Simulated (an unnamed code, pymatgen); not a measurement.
**Simulating diffraction from MgPbO2**

Wanted: positions, intensities and indices of the lines of MgPbO2. The structure is made up (other elements in a known structure type) and was relaxed with DFT (PBEsol) in that symmetry; it need not be stable.

Library: pymatgen 2026.9.24; kinematic powder X-ray diffraction, neutral independent atoms without anomalous dispersion, Lorentz-polarisation factor of an unpolarised beam without monochromator.

## Run 1: Cu Kα1 X-rays, λ = 1.54056 Å

Contents of run.py:

```python
from pymatgen.analysis.diffraction.xrd import XRDCalculator
from pymatgen.core import Lattice, Structure

s = Structure.from_spacegroup(
    "R-3m", Lattice.hexagonal(3.27718, 17.03186),
    ["Pb", "Mg", "O"],
    [[2/3, 1/3, 0.83333],
     [0, 0, 0],
     [0, 0, 0.73179]], tol=1e-3)
print(s.composition.formula, "|", len(s), "sites | density %.3f g/cm^3" % s.density)
calc = XRDCalculator(wavelength="CuKa1", debye_waller_factors={"Pb": 0.24, "Mg": 0.48, "O": 0.44})
pat = calc.get_pattern(s, two_theta_range=(0, 80))
from math import pi
print("  2theta        Q        d        I  hkl")
for tt, d, i, hkls in zip(pat.x, pat.d_hkls, pat.y, pat.hkls):
    if i >= 1:
        print(f"{tt:8.3f} {2 * pi / d:8.4f} {d:8.4f} {i:8.2f}  " + " ".join("(" + " ".join(map(str, h["hkl"])) + ")x%d" % h["multiplicity"] for h in hkls))
```

```console
$ python run.py
```

```text
Mg3 Pb3 O6 | 12 sites | density 8.286 g/cm^3
  2theta        Q        d        I  hkl
  15.596   1.1067   5.6773   100.00  (0 0 0 3)x2
  31.490   2.2134   2.8386    29.39  (0 0 0 6)x2
  31.942   2.2444   2.7995    68.25  (1 0 -1 1)x12
  33.247   2.3336   2.6925    71.79  (1 0 -1 2)x12
  38.073   2.6606   2.3616    85.73  (1 0 -1 4)x12
  41.374   2.8816   2.1805    39.21  (1 0 -1 5)x12
  48.037   3.3202   1.8924     9.25  (0 0 0 9)x2
  49.290   3.4014   1.8472    15.65  (1 0 -1 7)x12
  53.781   3.6893   1.7031    28.45  (1 0 -1 8)x12
  56.080   3.8345   1.6386    27.11  (2 -1 -1 0)x6
  58.586   3.9910   1.5743    21.60  (2 -1 -1 3)x12
  63.666   4.3024   1.4604    13.49  (1 0 -1 10)x12
  65.737   4.4269   1.4193     4.65  (0 0 0 12)x2
  65.747   4.4275   1.4191    22.62  (2 -1 -1 6)x12
  66.007   4.4430   1.4142     8.62  (2 0 -2 1)x12
  66.774   4.4888   1.3998    10.33  (2 0 -2 2)x12
  69.041   4.6226   1.3592     5.68  (1 0 -1 11)x12
  69.802   4.6671   1.3463    13.32  (2 0 -2 4)x12
  72.034   4.7966   1.3099     7.43  (2 0 -2 5)x12
  76.898   5.0722   1.2388    13.33  (2 -1 -1 9)x12
  77.862   5.1257   1.2258     4.47  (2 0 -2 7)x12
```

Run time: 1.1 s on 4 threads of Arm Neoverse V2, with other jobs on the host, peak memory 0.21 GiB.

21 lines are printed; the strongest is 003 at 15.60° (d = 5.677 Å).

## Run 2: Cu Kα1 X-rays, λ = 1.54056 Å, another structure (MgPbO2, P3m1)

Changes to run.py:

```diff
@@ -5,5 +5,6 @@
-    "R-3m", Lattice.hexagonal(3.27718, 17.03186),
-    ["Pb", "Mg", "O"],
-    [[2/3, 1/3, 0.83333],
-     [0, 0, 0],
-     [0, 0, 0.73179]], tol=1e-3)
+    "P3m1", Lattice.hexagonal(3.42778, 6.32682),
+    ["Pb", "Mg", "O", "O"],
+    [[0, 0, 0.00939],
+     [2/3, 1/3, 0.50565],
+     [0, 0, 0.4368],
+     [2/3, 1/3, 0.82646]], tol=1e-3)
```

```console
$ python run.py
```

```text
Mg1 Pb1 O2 | 4 sites | density 6.797 g/cm^3
  2theta        Q        d        I  hkl
  13.986   0.9931   6.3268    89.80  (0 0 0 1)x2
  28.186   1.9862   3.1634    34.07  (0 0 0 2)x2
  30.079   2.1166   2.9685    67.25  (1 0 -1 0)x6
  33.312   2.3380   2.6874   100.00  (1 0 -1 1)x12
  41.690   2.9026   2.1647    58.20  (1 0 -1 2)x12
  42.845   2.9793   2.1089     5.58  (0 0 0 3)x2
  53.235   3.6546   1.7192    32.95  (1 0 -1 3)x12
  53.415   3.6660   1.7139    21.48  (2 -1 -1 0)x6
  55.502   3.7982   1.6543    17.69  (2 -1 -1 1)x12
  58.286   3.9724   1.5817     4.20  (0 0 0 4)x2
  61.482   4.1695   1.5069    22.35  (2 -1 -1 2)x12
  62.525   4.2332   1.4843     8.25  (2 0 -2 0)x6
  64.424   4.3481   1.4450    15.49  (2 0 -2 1)x12
  66.982   4.5011   1.3959    12.28  (1 0 -1 4)x12
  69.954   4.6760   1.3437    12.21  (2 0 -2 2)x12
  70.779   4.7240   1.3301     8.09  (2 -1 -1 3)x12
  74.997   4.9655   1.2654     1.59  (0 0 0 5)x2
  78.782   5.1765   1.2138    10.27  (2 0 -2 3)x12
```

Time and hardware: 1.1 s on 4 threads of Arm Neoverse V2, with other jobs on the host, peak memory 0.21 GiB.

18 lines are printed; the strongest is 101 at 33.31° (d = 2.687 Å).

**Reading.** The cell of run 1 is trigonal, R-3m. All indices obey -h+k+l=3n, so the lattice is rhombohedrally centred (R). The space group sets no further condition on zones or rows. Absences alone leave R3, R-3, R32, R3m and R-3m; intensities must choose among them. pymatgen writes hexagonal indices with four numbers and prints one member of each family of equal d, which need not be the member that the centring allows; its multiplicities count absent members too.

[Logs are printed without paths, hosts, clocks, repeated set-up lines and the standing remarks that a program may print on its own settings, such as how far it seeks lower states.]

[A formula made up here can match a known compound.]
